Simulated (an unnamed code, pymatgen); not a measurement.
## Indexing a powder pattern

Radiation: neutrons of λ = 1.225 Å. One phase. Its formula is Li2ZnPbS4.

Simulated with pymatgen: kinematic powder neutron diffraction, constant wavelength, bound coherent scattering lengths of natural elements, Lorentz factor 1/(sin² θ cos θ), nuclear scattering alone; isotropic B of 0.77 Å² (Pb), 1.48 Å² (Zn), 1.82 Å² (S) and 2.56 Å² (Li). Listed are all lines between 10° and 45°, the first 20.

```
2θ (°)      I
12.179  100.0
14.040    8.3
17.917   95.3
21.721   91.6
22.314    7.2
28.297   75.7
29.176    9.1
30.517   62.0
33.374    3.2
34.094    3.6
35.611   65.0
36.292   30.8
37.112   11.3
38.418   37.0
39.092    4.0
40.755   32.7
41.500   23.7
42.430    2.6
42.692   43.4
43.019    0.4
```

**Task.** Index the lines, give the cell and say what the absences tell of the space group.

A cell with tetragonal axes accounts for every line: 1/d² = (h² + k²)/a² + l²/c². Least squares over the listed lines gives 1/a² = 0.032318 and 1/c² = 0.007498 Å⁻².

```
2θ (°)  1/d² obs  hkl  1/d² calc
12.179   0.03000  002    0.02999
14.040   0.03981  101    0.03982
17.917   0.06464  110    0.06464
21.721   0.09463  112    0.09463
22.314   0.09980  103    0.09980
28.297   0.15926  202    0.15927
29.176   0.16909  211    0.16909
30.517   0.18462  114    0.18461
33.374   0.21978  105    0.21978
34.094   0.22908  213    0.22908
35.611   0.24924  204    0.24925
36.292   0.25854  220    0.25855
37.112   0.26994  006    0.26995
38.418   0.28855  222    0.28854
39.092   0.29836  301    0.29836
40.755   0.32319  310    0.32318
41.500   0.33459  116    0.33458
42.430   0.34905  215    0.34905
42.692   0.35317  312    0.35318
43.019   0.35835  303    0.35835
```

Cell: a = 5.5626 Å, c = 11.5482 Å; volume 357.3 Å³.

All indices obey h+k+l=2n, so the lattice is body-centred (I). The space group sets no further condition on zones or rows. Absences alone leave I4, I-4, I4/m, I422, I4mm, I-4m2, I-42m and I4/mmm; intensities must choose among them.

In the model, 2 formula units of Li2ZnPbS4 fill the cell, 22.3 Å³ a site, density 3.85 g/cm³.

The structure behind the pattern is Li2ZnPbS4 in I-42m (no. 121):

| site | atom | x | y | z |
| --- | --- | --- | --- | --- |
| 2a | Pb | 0 | 0 | 0 |
| 2b | Zn | 1/2 | 1/2 | 0 |
| 8i | S | 0.7359 | 0.2641 | 0.1272 |
| 4d | Li | 0 | 1/2 | 1/4 |

A made-up structure: cell and coordinates come from a PBE relaxation of a made-up starting structure.

What the underlying runs cost (Li2ZnPbS4), all on 4 threads of Intel Xeon Platinum 8488C (Sapphire Rapids), shared host:

| program | run | level | atoms | k-mesh | cutoff | wall time |
| --- | --- | --- | --- | --- | --- | --- |
| pymatgen | neutron powder pattern | – | – | – | – | 1.6 s |
| unnamed code | cell relaxation | PBE | 8 | 6×6×6 | 420 eV | 62 s |

[Logs are printed without paths, hosts, clocks, repeated set-up lines and the standing remarks that a program may print on its own settings, such as how far it seeks lower states.]

[A formula made up here can match a known compound.]
